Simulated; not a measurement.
# Lattice dynamics of MgSnO3 (model cell, started as cubic perovskite with Sn in the octahedra), part 2 of 2

Aim: the vibrations of MgSnO3 (model cell, started as cubic perovskite with Sn in the octahedra), their spectra, and whether the structure is stable.

DFT PBEsol, scalar-relativistic, plane waves, PAW; PAW set soft_1.

So far. Step 5 (A first phonon run): The highest optical mode at Γ without the field comes at 777.9 cm⁻¹, but the log warns of the mesh: “the force constants stand on the 8×8×8 k-mesh, whose period is 13.32 times the interband length at k = (0.0000, 0.0000, 0.0000), direct gap 2.094 eV, under 14: take them and everything formed from them as unconverged”. The relaxed cell has a = 3.986 Å (conventional setting).

The structure was built from a prototype and need not be the compound's stable phase.

## Step 7: Linear response at the zone centre

The zone centre comes first: it holds the modes that light can see, as far as symmetry allows. The response to a homogeneous field gives the Born charges and the dielectric tensor.

Contents of input.yaml:

```yaml
crystal:
  lattice:
    - [3.9858775945, 0.0, 0.0]
    - [0.0, 3.9858775945, 0.0]
    - [0.0, 0.0, 3.9858775945]
  atoms:
    - { symbol: Mg, position: [0.0, 0.0, 0.0] }
    - { symbol: Sn, position: [0.5, 0.5, 0.5] }
    - { symbol: O, position: [0.5, 0.5, 0.0] }
    - { symbol: O, position: [0.5, 0.0, 0.5] }
    - { symbol: O, position: [0.0, 0.5, 0.5] }
kpoints:
  mp_grid: { grid: [12, 12, 12] }
hamiltonian:
  xc: pbesol
  pseudopotentials: { kind: paw, paw: { folder: soft_1 }, xc_functional: pbe }
scf:
  occupations: { method: fixed }
output:
  eigenvalues: true
phonons:
  method: dfpt
  dielectric: true
  rigid_motions: translations
```

Launch:

```
$ dft run input.yaml --threads 8 --pin off --max-ram 16384MiB --backend cpu --events-out ev --progress --plain --runs-dir out
```

Numbers of over 12 decimals in the logs are rounded to 6 here.

The program printed:

```text
[...]
Crystal: 5 atoms, lattice volume = 63.325 Å³
Basis set: ecut = 420 eV, 1237 PW (Γ), exchange–correlation on 54×54×54 points (8 copies of the dense FFT grid, shifted against one another)
Bands: 26, of which v1, the nominal top of the filled ones, is band 21 counted from 1 (20 counted from 0)
Symmetry: 48 space group operations
k-points: 518 of 1728 (irreducible under 2 space group operations, time reversal used)
[...]
SCF iter   1: F=—  HF=-9544.735893 eV  |F-HF|=—  |Δ(HF+E_count)|=         —  Δρ=6.62e-2  dr2=2.04e0  ethr=3.10e-3  ⟨swp⟩=4.4  Hψ=58258  notcnv=0  defer=1511
[...]
SCF iter  10: F=-9544.445063 eV  HF=-9544.445063 eV  |F-HF|=3.64e-12  |Δ(HF+E_count)|=  9.64e-11  Δρ=1.96e-7  dr2=2.31e-11  ethr=1.00e-12  ⟨swp⟩=12.8  Hψ=87155  notcnv=0
SCF 1 converged in 10 iterations: F = -9544.445063 eV  dr2 = 2.31e-11
[...]
Bands: 22, of which v1, the nominal top of the filled ones, is band 21 counted from 1 (20 counted from 0)
k-points: 56 of 1728
[...]
Eigensolver: Dense (56 Hₖ)
SCF iter   1: F=—  HF=-9544.419081 eV  |F-HF|=—  |Δ(HF+E_count)|=         —  Δρ=3.09e-4  dr2=1.26e-5  ethr=1.00e-1
[...]
SCF iter   4: F=-9544.419082 eV  HF=-9544.419082 eV  |F-HF|=2.21e-9  |Δ(HF+E_count)|=   8.63e-8  Δρ=3.65e-6  dr2=5.14e-9  ethr=9.75e-10
SCF 1 converged in 4 iterations: F = -9544.419082 eV  dr2 = 5.14e-9
[...]
SCF converged after 10 iterations
Free energy (F): -9544.445063 eV
[...]
Internal energy: -9544.445063 eV  (E = F + TS)
E sigma→0 (E₀):  -9544.445063 eV
Fermi energy:    7.770894 eV
[...]
--- Band table (eV; the first three rows and the last of 518) ---
  k-point 0: bands = [... 17 lower, 6.5373, 6.6502, 6.6502, 6.6502, 8.7445, 10.3816, 16.7264, 16.7264, ... 1 higher]
  k-point 1: bands = [... 17 lower, 6.5257, 6.6158, 6.6370, 6.6370, 9.0060, 10.5674, 16.4230, 16.8410, ... 1 higher]
  k-point 2: bands = [... 17 lower, 6.4734, 6.5247, 6.6201, 6.6201, 9.5782, 11.1054, 15.8278, 17.1628, ... 1 higher]
  k-point 517: bands = [... 17 lower, 7.1930, 7.7709, 7.7709, 7.7709, 10.4172, 15.2963, 15.2963, 15.2963, ... 1 higher]
[...]
ASR residual: 1.295e-4 → 0.000e0 eV/Å²; symmetrization residual: 3.659e-6 eV/Å²
  ASR residual per site (eV/Å²): 1.06e-4 1.29e-4 8.99e-5 8.99e-5 8.99e-5
[...]
ε∞ (high-frequency dielectric tensor):
        4.292278    -0.000000     0.000000
       -0.000000     4.292278     0.000000
        0.000000     0.000000     4.292278
[...]
Born effective charges Z* (e; rows j = field, columns β = displacement):
    site 0:
         2.65986   -0.00000    0.00000
         0.00000    2.65986    0.00000
        -0.00000    0.00000    2.65986
    site 1:
         3.96912   -0.00000   -0.00000
        -0.00000    3.96912    0.00000
        -0.00000    0.00000    3.96912
    site 2:
        -1.74054    0.00000   -0.00000
        -0.00000   -1.74054    0.00000
        -0.00000    0.00000   -3.14790
    site 3:
        -1.74054    0.00000   -0.00000
         0.00000   -3.14790    0.00000
        -0.00000    0.00000   -1.74054
    site 4:
        -3.14790   -0.00000   -0.00000
        -0.00000   -1.74054    0.00000
         0.00000    0.00000   -1.74054
  Z* charge neutrality: 3.833e-3 e pre-enforcement
[...]
optical modes at Γ without the LO–TO term, one row a degenerate level:
      ω (cm⁻¹)  modes    IR ((D/Å)²/amu)
       -249.28      3            50.7783
       -189.03      3             0.0000
        230.33      3             6.9252
        777.94      3            40.7077
  optical modes at Γ + LO–TO along q̂ = [1.0000, 0.0000, 0.0000]:
      ω (cm⁻¹)  modes    IR ((D/Å)²/amu)
       -249.28      2            33.8522
       -189.03      3             0.0000
        129.82      1             3.5983
        230.33      2             4.6168
        315.56      1             9.1934
        777.94      2            27.1385
        858.54      1            20.0121
  optical modes at Γ + LO–TO along q̂ = [0.0000, 1.0000, 0.0000]:
      ω (cm⁻¹)  modes    IR ((D/Å)²/amu)
       -249.28      2            33.8522
       -189.03      3             0.0000
        129.82      1             3.5983
        230.33      2             4.6168
        315.56      1             9.1934
        777.94      2            27.1385
        858.54      1            20.0121
  optical modes at Γ + LO–TO along q̂ = [0.0000, 0.0000, 1.0000]:
      ω (cm⁻¹)  modes    IR ((D/Å)²/amu)
       -249.28      2            33.8522
       -189.03      3             0.0000
        129.82      1             3.5983
        230.33      2             4.6168
        315.56      1             9.1934
        777.94      2            27.1385
        858.54      1            20.0121
```

The job ended after 1.7 min (8 threads of Arm Neoverse V2, shared host; peak memory 3.2 GiB).

This step gave:

```yaml
sum_rule_residual_before_enforcement: 1.29e-4 eV/Å²
miss_of_the_charge_sum_rule: 0.003833 e
estimated_error_of_the_dielectric_tensor: 0.01258
estimated_error_of_the_born_charges: 0.01591 e
```

Without the LO-TO term. Patterns of degenerate modes are one choice out of their space. Modes at Γ, with each element's share of the kinetic energy (negative means imaginary):

```tsv
mode	frequency (cm⁻¹)	symmetry	Mg %	Sn %	O %
1	-249.3	T1u	63	0	37
2	-249.3	T1u	63	0	37
3	-249.3	T1u	63	0	37
4	-189.0	T2u	0	0	100
5	-189.0	T2u	0	0	100
6	-189.0	T2u	0	0	100
7	0.0	acoustic	13	62	25
8	0.0	acoustic	13	62	25
9	0.0	acoustic	13	62	25
10	230.3	T1u	24	31	45
11	230.3	T1u	24	31	45
12	230.3	T1u	24	31	45
13	777.9	T1u	0	7	93
14	777.9	T1u	0	7	93
15	777.9	T1u	0	7	93
```

Displacements in mode 3 (-249.3 cm⁻¹), the largest set to 1:
```
Mg1 -0.09  0.20  1.00
Sn2  0.00  0.00 -0.01
O3   0.06 -0.13 -0.13
O4   0.06 -0.03 -0.66
O5   0.01 -0.13 -0.66
```

Displacements in mode 13 (777.9 cm⁻¹), the largest set to 1:
```
Mg1  0.00 -0.02  0.00
Sn2  0.00 -0.10 -0.01
O3   0.00 -0.11  0.09
O4   0.00  1.00 -0.01
O5   0.00 -0.11 -0.01
```

Optical modes at the zone centre, without and with the macroscopic field of the longitudinal modes; each column is sorted by frequency, so a row need not hold one and the same mode. Modes with and without the field, by row:

```tsv
rank among optical modes	no field (cm⁻¹)	q along (1, 0, 0) (cm⁻¹)
1	-249.3	-249.3
2	-249.3	-249.3
3	-249.3	-189
4	-189	-189
5	-189	-189
6	-189	129.8
7	230.3	230.3
8	230.3	230.3
9	230.3	315.6
10	777.9	777.9
11	777.9	777.9
12	777.9	858.5
```

Born charge (rows field, columns displacement) (e), principal values of the symmetric part by kind of site:

```tsv
atom	atoms with these values	low	middle	high	mean
Mg1	1	2.66	2.66	2.66	2.66
Sn2	1	3.97	3.97	3.97	3.97
O3	3	-3.15	-1.74	-1.74	-2.21
```

In full for O3:

```
-1.74  0.00  0.00
 0.00 -1.74  0.00
 0.00  0.00 -3.15
```

High-frequency dielectric tensor:

```
4.29 0.00 0.00
0.00 4.29 0.00
0.00 0.00 4.29
```

Transverse modes; imaginary modes are left out. Infrared lines, with heights relative to the strongest:

```tsv
position (cm⁻¹)	label	relative intensity
230	T1u	17
778	T1u	100
```

Before it was imposed, the acoustic sum rule was missed by 1.3e-4 eV/Å² and the charge sum rule by 0.0038 e. Small misses are needed for a sound result but don't prove that mesh and cutoff are converged. Against the first mesh the highest mode moved by +0.0 cm⁻¹. The lowest optical mode is imaginary, 249.3i cm⁻¹, so the energy falls along it.

## Step 8: The dispersion

Stability and thermal properties need the whole zone. Linear response on a 2×2×2 q mesh gives force constants as far as a supercell of that size would, and the tensors from the zone-centre run are typed in so that the long-range dipole term is interpolated apart.

input.yaml, the sections that differ from step 7:

```yaml
phonons:
  method: dfpt
  qmesh: [2, 2, 2]
  temperatures: { t_max: 1000, t_step: 50 }
  qpath:
    path:
      - [[0.0, 0.0, 0.0], [0.0, 0.5, 0.0], [0.5, 0.5, 0.0], [0.0, 0.0, 0.0], [0.5, 0.5, 0.5], [0.0, 0.5, 0.0]]
      - [[0.5, 0.5, 0.5], [0.5, 0.5, 0.0]]
    npoints: 10
  non_analytic_term:
    high_frequency_dielectric_tensor: [[4.2923, 0.0, 0.0], [0.0, 4.2923, 0.0], [0.0, 0.0, 4.2923]]
    born_effective_charges:
      - { species: Mg, tensor: [[2.6599, 0.0, 0.0], [0.0, 2.6599, 0.0], [0.0, 0.0, 2.6599]] }
      - { species: Sn, tensor: [[3.9691, 0.0, 0.0], [0.0, 3.9691, 0.0], [0.0, 0.0, 3.9691]] }
      - { species: O, tensor: [[-1.7405, 0.0, 0.0], [0.0, -1.7405, 0.0], [0.0, 0.0, -3.1479]] }
      - { species: O, tensor: [[-1.7405, 0.0, 0.0], [0.0, -3.1479, 0.0], [0.0, 0.0, -1.7405]] }
      - { species: O, tensor: [[-3.1479, 0.0, 0.0], [0.0, -1.7405, 0.0], [0.0, 0.0, -1.7405]] }
    source: "zone-centre run at this cell"
# crystal, kpoints, hamiltonian, scf, output: as in step 7
```

The program printed:

```text
[...]
Crystal: 5 atoms, lattice volume = 63.325 Å³
Basis set: ecut = 420 eV, 1237 PW (Γ), exchange–correlation on 54×54×54 points (8 copies of the dense FFT grid, shifted against one another)
Bands: 26, of which v1, the nominal top of the filled ones, is band 21 counted from 1 (20 counted from 0)
Symmetry: 48 space group operations
k-points: 84 of 1728
[...]
SCF iter   1: F=—  HF=-9544.735854 eV  |F-HF|=—  |Δ(HF+E_count)|=         —  Δρ=6.62e-2  dr2=2.04e0  ethr=3.10e-3  ⟨swp⟩=4.4  Hψ=9447  notcnv=0  defer=238
[...]
SCF iter  11: F=-9544.445063 eV  HF=-9544.445063 eV  |F-HF|=0.00e0  |Δ(HF+E_count)|=  9.09e-12  Δρ=4.23e-8  dr2=7.53e-13  ethr=1.00e-12  ⟨swp⟩=12.3  Hψ=12540  notcnv=0
SCF 1 converged in 11 iterations: F = -9544.445063 eV  dr2 = 7.53e-13
[...]
NSCF: frozen V_eff on 84 k-points
[...]
DFPT response loops at q = (0, 0, 0) (fractional): preconditioner auto → Resta (q_TF=auto, 2.548 Å⁻¹)  ε∞=7.9 (no band partly filled); β = 1.00, the filter's whole step (`scf.mixing.beta` (0.50) is not read by the response loops at its default; to damp them type it under 1.00, their step now; it binds the ground state too); Broyden in place of MSR1
[...]
SCF converged after 11 iterations
Free energy (F): -9544.445063 eV
[...]
Internal energy: -9544.445063 eV  (E = F + TS)
E sigma→0 (E₀):  -9544.445063 eV
Fermi energy:    7.770896 eV
[...]
--- Band table (eV; the first three rows and the last of 84) ---
  k-point 0: bands = [... 17 lower, 6.5373, 6.6502, 6.6502, 6.6502, 8.7445, 10.3816, 16.7264, 16.7264, ... 1 higher]
  k-point 1: bands = [... 17 lower, 6.5257, 6.6158, 6.6370, 6.6370, 9.0060, 10.5674, 16.4230, 16.8410, ... 1 higher]
  k-point 2: bands = [... 17 lower, 6.4734, 6.5247, 6.6201, 6.6201, 9.5782, 11.1054, 15.8278, 17.1628, ... 1 higher]
  k-point 83: bands = [... 17 lower, 7.1930, 7.7709, 7.7709, 7.7709, 10.4172, 15.2963, 15.2963, 15.2963, ... 1 higher]
--- Phonons (Γ-DFPT): 4 representative perturbations + reference (Σ response iterations 15) ---
  ASR residual: 5.868e-5 → 0.000e0 eV/Å²; symmetrization residual: 4.224e-6 eV/Å²
  ASR residual per site (eV/Å²): 5.87e-5 1.18e-5 3.83e-5 3.83e-5 3.83e-5
[...]
--- Phonons (arbitrary-q DFPT): 4 irreducible q on the 2×2×2 mesh ---
  q = [0.0000, 0.0000, 0.0000] (star 1, of the zone-centre solve; hermiticity 2.62e-7, symmetrization 1.90e-12): -249.28 -249.28 -249.28 -189.03 -189.03 -189.03 -0.00 -0.00 0.00 230.33 230.33 230.33 777.94 777.94 777.94
  q = [0.0000, 0.0000, -0.5000] (star 3, 9 solved perturbations in 2646 linear systems a pass and spin channel, the states on 343 of 1728 k-point pairs; hermiticity 2.09e-7, symmetrization 3.28e-13): -227.13 -227.13 -151.25 -151.25 -149.15 155.74 155.74 167.82 167.82 186.59 209.15 359.55 779.16 779.16 834.16
[...]
sum rule: each row above includes the acoustic sum rule's correction from the zone centre's row sums; it moved no ω² by more than (0.81 cm⁻¹)²
  mesh force constants: q→R imaginary residual 6.34e-18; ASR residual 5.868e-5 → 0.000e0 eV/Å²; symmetrization residual 4.974e-14 eV/Å²
  interpolated dispersion: 63 rows × 15 modes
  density of states and harmonic sums: on the 16×16×16 q-mesh, interpolated from the force constants of a 2×2×2 supercell (with the dipole–dipole term of supplied tensors)
  largest difference from the sums on the solved wave vectors: F 9.11e-2 eV, S 1.38e-4 and C_V 4.61e-5 eV/K
  zero-point energy: 0.239637 eV/cell   skipped modes (ω ≤ 0): 904, of them read as no rigid motion or as one in doubt: 901 (5.459e0 modes/cell left out, lowest -325.45 cm⁻¹)   left out of the sums: 3.64e-1 of the cell's modes: C_V's classical limit lies that fraction below 3 k_B per atom; for a crystal, a wire or a layer, F and S can be off by more, and a phonons.interpolated_qmesh denser along its periods is the remedy for the sampling
```

It took 3.7 min on 8 threads; peak memory 1.6 GiB; 23 min of CPU time.

This step gave:

```yaml
sum_rule_residual_before_enforcement: 5.87e-5 eV/Å²
lowest_frequency_on_the_path: -325.5 cm⁻¹
highest_frequency_on_the_path_or_at_a_solved_wavevector: 891.3 cm⁻¹
lowest_mode_on_the_q_mesh_acoustic_modes_at_gamma_apart: -325.4 cm⁻¹
```

Frequencies (cm⁻¹) solved at each irreducible wavevector; negative means imaginary. Frequencies by wavevector, by row:

```tsv
q in reciprocal lattice units	star	mode 1	mode 2	mode 3	mode 4	mode 13	mode 14	mode 15
0 0 0	1	-249.3	-249.3	-249.3	-189	777.9	777.9	777.9
0 0 -0.5	3	-227.1	-227.1	-151.2	-151.2	779.2	779.2	834.2
0 -0.5 -0.5	3	-322.9	-242.7	-242.7	-144.8	651.6	781.6	864.8
-0.5 -0.5 -0.5	1	-325.4	-325.4	-325.4	-223.1	649.7	649.7	891.2
```

Interpolated from a 2×2×2 q mesh, rough between the solved points, with the LO-TO term (at Γ the limit along the path; where Γ stands inside the path, tables give the limit on arrival). The phonon branches at the labelled points (cm⁻¹):

```tsv
point	branch 1	branch 2	branch 3	branch 4	branch 12	branch 13	branch 14	branch 15
Γ	-249	-249	-189	-189	316	778	778	858
halfway	-239	-239	-170	-167	333	778	778	847
X	-227	-227	-151	-151	360	779	779	834
halfway	-279	-222	-204	-202	369	704	780	863
M	-323	-243	-243	-145	362	652	782	865
halfway	-261	-223	-220	-174	345	729	780	867
Γ	-249	-249	-189	-189	316	778	778	858
halfway	-251	-251	-248	-185	358	727	727	884
R	-326	-326	-326	-223	349	650	650	891
halfway	-275	-274	-228	-218	371	690	725	884
X	-227	-227	-151	-151	360	779	779	834
jump to R	-326	-326	-326	-223	349	650	650	891
halfway	-324	-272	-272	-208	359	651	709	887
M	-323	-243	-243	-145	362	652	782	865
```

The phonon density of states has structure finer than the step of the table below, so its rows give means over 50 cm⁻¹, whole bins alone (the curve runs from -325 to 895 cm⁻¹). Peaks (cm⁻¹: height): -245.0: 0.0481, -215.0: 0.0464, -165.0: 0.0345, 225.0: 0.0304, 365.0: 0.0566, 775.0: 0.0444, 865.0: 0.0319.

Tetrahedra on a 16×16×16 mesh, mean over bins of 10 cm-1. Interpolated from a 2×2×2 q mesh, rough between the solved points. Table of phonon density of states by wavenumber; means over each step:

```tsv
wavenumber (cm⁻¹)	phonon density of states (1/cm⁻¹/cell)
-300	0.0119
-250	0.0338
-200	0.0344
-150	0.0219
-100	0.00435
-50	0.00163
0	0.00150
50	0.00444
100	0.0103
150	0.0212
200	0.0251
250	0.0246
300	0.0163
350	0.0279
400	2.6e-4
450	0
500	0
550	0
600	0
650	0.00465
700	0.0110
750	0.0194
800	0.00495
850	0.0120
```

The partial phonon density of states has structure finer than the step of the table below, so its rows give means over 25 cm⁻¹, whole bins alone (the curve runs from -334 to 928 cm⁻¹). Peaks (cm⁻¹: height): Mg -214.6: 0.0234, 134.5: 0.00515; O -238.4: 0.0234, -159.0: 0.0249, 356.7: 0.0194, 769.3: 0.0246, 872.4: 0.0248; Sn 158.3: 0.0146, 205.9: 0.0146, 364.6: 0.0113.

Phonopy on the run's constants, 15x15x15 mesh, Gaussian sigma 9.0 cm-1. Interpolated from a 2×2×2 q mesh, rough between the solved points. Table of partial phonon density of states by wavenumber; means over each step; values in 1/cm⁻¹/cell:

```tsv
wavenumber (cm⁻¹)	Mg	O	Sn
-300	4.8e-4	0.0116	4.1e-6
-275	0.00272	0.0141	1.2e-5
-250	0.0144	0.0208	4.2e-5
-225	0.0226	0.0209	1.1e-4
-200	0.0165	0.0176	2.1e-4
-175	0.00876	0.0192	4.0e-4
-150	0.00475	0.0180	6.5e-4
-125	0.00211	0.00602	3.0e-4
-100	0.00151	0.00294	1.5e-4
-75	0.00126	0.00143	1.1e-4
-50	9.0e-4	9.4e-4	8.4e-5
-25	2.5e-4	2.5e-4	3.2e-5
0	2.9e-5	4.0e-5	5.7e-5
25	7.2e-4	5.6e-4	4.2e-4
50	0.00166	0.00176	0.00151
75	0.00233	0.00278	0.00322
100	0.00275	0.00337	0.00429
125	0.00450	0.00356	0.00754
150	0.00382	0.00489	0.0128
175	0.00260	0.00613	0.0134
200	0.00281	0.00857	0.0138
225	0.00356	0.0106	0.0141
250	0.00338	0.00939	0.0117
275	0.00319	0.00815	0.00789
300	0.00310	0.00866	0.00406
325	0.00307	0.0110	0.00400
350	0.00378	0.0165	0.00845
375	0.00209	0.00951	0.00583
400	4.5e-5	2.1e-4	1.4e-4
425	0	0	0
450	0	0	0
475	0	0	0
500	0	0	0
525	0	0	0
550	0	0	0
575	0	0	0
600	0	0	0
625	0	2.0e-4	6.2e-7
650	0	0.00467	3.3e-5
675	1.1e-6	0.00959	1.6e-4
700	9.5e-6	0.0105	3.2e-4
725	1.0e-5	0.0120	5.2e-4
750	1.0e-5	0.0163	9.4e-4
775	7.5e-6	0.0203	0.00140
800	0	0.00278	2.0e-4
825	8.8e-6	7.1e-4	1.7e-5
850	9.8e-5	0.0101	3.6e-4
875	1.2e-4	0.0217	6.2e-4
900	1.2e-5	0.00610	1.1e-4
```

Symmetry leaves 4 wavevectors to solve. The lowest mode among them, the acoustic zeros apart, lies at q = (-0.5, -0.5, -0.5) and is imaginary, 325.4i cm⁻¹, so the energy falls along it.

## Step 9: What came out

```
space group after relaxation (within 0.01 Å)            : Pm-3m
volume per atom                                         : 12.7 Å³
gap on the k-mesh                                       : 0.974 eV
highest optical mode at the zone centre (no LO-TO term) : 778 cm⁻¹
top of the zone-centre spectrum with the field          : 859 cm⁻¹
lowest optical zone-centre mode                         : -249 cm⁻¹
mean high-frequency dielectric constant                 : 4.29
largest Born charge (third of the trace)                : 3.97 e
lowest mode on the q mesh (acoustic modes at Γ apart)   : -325 cm⁻¹
highest frequency on the path or at a solved wavevector : 891 cm⁻¹
imaginary modes on the 2×2×2 q mesh                     : yes
```

**Reading.** Modes are clearly imaginary (beyond 10i cm⁻¹) at 4 of the 4 irreducible wavevectors, most at q = (-0.5, -0.5, -0.5) (325.4i cm⁻¹), so this structure is not a minimum of the energy. Without the field, the optical modes at Γ span -249 to 778 cm⁻¹ (negative means imaginary). The highest mode in this list at Γ, 777.9 cm⁻¹, is mostly motion of O (93 % of the kinetic energy). With the macroscopic field of the longitudinal modes the top of the zone-centre spectrum lies at 859 cm⁻¹, against 778 cm⁻¹ without it. Among the real modes, the strongest infrared line is at 778 cm⁻¹. The q mesh stands for a supercell only 8.0 Å across, so branches between the solved wavevectors are rough. Spin-orbit coupling is left out, which can matter for the heavy elements here. The PAW files were made for PBE and serve the other functionals too. The starting cell was built on a prototype and not taken from a measurement, so the phase need not exist. These are harmonic frequencies at zero temperature: anharmonic shifts, linewidths and thermal expansion are left out.

[Logs are printed without paths, hosts, clocks, repeated set-up lines and the standing remarks that a program may print on its own settings, such as how far it seeks lower states.]

[Hosts, paths, dates, database ids (printed as entryN), source tags and the programs' standing remarks are cut or masked in the printed files.]
